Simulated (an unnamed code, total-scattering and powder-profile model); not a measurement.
# Reading a pair distribution function

The sample is crystalline RbBi3Pb4. G(r) = 4πr[ρ(r) − ρ₀] is calculated in real space: each pair gives a Gaussian of variance (Ui + Uj)(1 − δ₂/r² + Qbroad²r²) and weight bi bj/⟨b⟩², damped by exp(−(Qdamp r)²/2) and cut at Qmax. Settings: neutron weights, Uiso Bi 0.005, Pb 0.0062, Rb 0.0078 Å², Qmax 40 Å⁻¹, Qdamp 0.01 Å⁻¹, Qbroad 0.01 Å⁻¹, δ₂ 2 Å², r up to 12.0 Å.

r in Å, G in Å⁻²: 1.00 -0.3, 1.20 -0.4, 1.40 -0.4, 1.60 -0.5, 1.80 -0.6, 2.00 -0.6, 2.20 -0.7, 2.40 -0.7, 2.60 -0.8, 2.80 -0.9, 3.00 -0.9, 3.20 2.0, 3.40 2.2, 3.60 -0.7, 3.80 1.4, 4.00 -0.1, 4.20 0.1, 4.40 -0.1, 4.60 -0.6, 4.80 -1.5, 5.00 -1.5, 5.20 -0.9, 5.40 4.0, 5.60 -0.2, 5.80 -1.4, 6.00 -0.5, 6.20 0.7, 6.40 3.9, 6.60 -0.5, 6.80 -1.3, 7.00 -0.4, 7.20 -1.4, 7.40 -2.1, 7.60 -0.2, 7.80 -0.5, 8.00 0.6, 8.20 1.7, 8.40 2.0, 8.60 1.0, 8.80 -0.4, 9.00 -1.4, 9.20 -1.6, 9.40 2.1, 9.60 0.7, 9.80 -0.5, 10.00 0.9, 10.20 -2.4, 10.40 -1.5, 10.60 -2.3, 10.80 -0.7, 11.00 2.1, 11.20 3.2, 11.40 1.6, 11.60 -0.3, 11.80 -1.8, 12.00 -1.1

**Question.** Assign the peaks at low r and give the coordination.

| maximum (Å) | G (Å⁻²) | heaviest pairs near it |
| --- | --- | --- |
| 3.30 | 4.0 | Bi–Pb 3.270 to 3.333 Å, 5.3 per Bi on average |
| 3.84 | 1.6 | Pb–Pb 3.832 to 3.883 Å, 5 per Pb on average |
| 4.22 | 0.2 | Bi–Rb 4.210 Å, 2.7 per Bi on average |

Weights bi bj/⟨b⟩² an atom pair: Bi–Bi 0.94, Bi–Pb 1.04, Bi–Rb 0.78, Pb–Pb 1.15, Pb–Rb 0.86, Rb–Rb 0.65.

Some elements scatter nearly alike (Bi and Pb; Bi and Rb), so their split among the neighbours comes from the model, not from G(r).

Below the shortest distance G follows −4πρ₀r with ρ₀ = 0.0247 Å⁻³, a slope of -0.310 Å⁻³. The cut at Qmax adds ripples of period 2π/Qmax = 0.16 Å.

The structure:

Space group P4/mmm (no. 123), a = 5.4187 Å, c = 11.0313 Å.

```
site  atom    x    y       z
  1a    Bi    0    0       0
  2h    Bi  1/2  1/2  0.6581
  4i    Pb  1/2    0  0.8240
  1b    Rb    0    0     1/2
```

A made-up structure: cell and coordinates come from a PBE relaxation of a made-up starting structure.

Run time: 54 s on 4 threads of Arm Neoverse V2, shared host (unnamed code, cell relaxation, PBE, RbBi3Pb4, 8 atoms, k-mesh 6×6×3, cutoff 420 eV).

[Logs are printed without paths, hosts, clocks, repeated set-up lines and the standing remarks that a program may print on its own settings, such as how far it seeks lower states.]

[A formula made up here can match a known compound.]
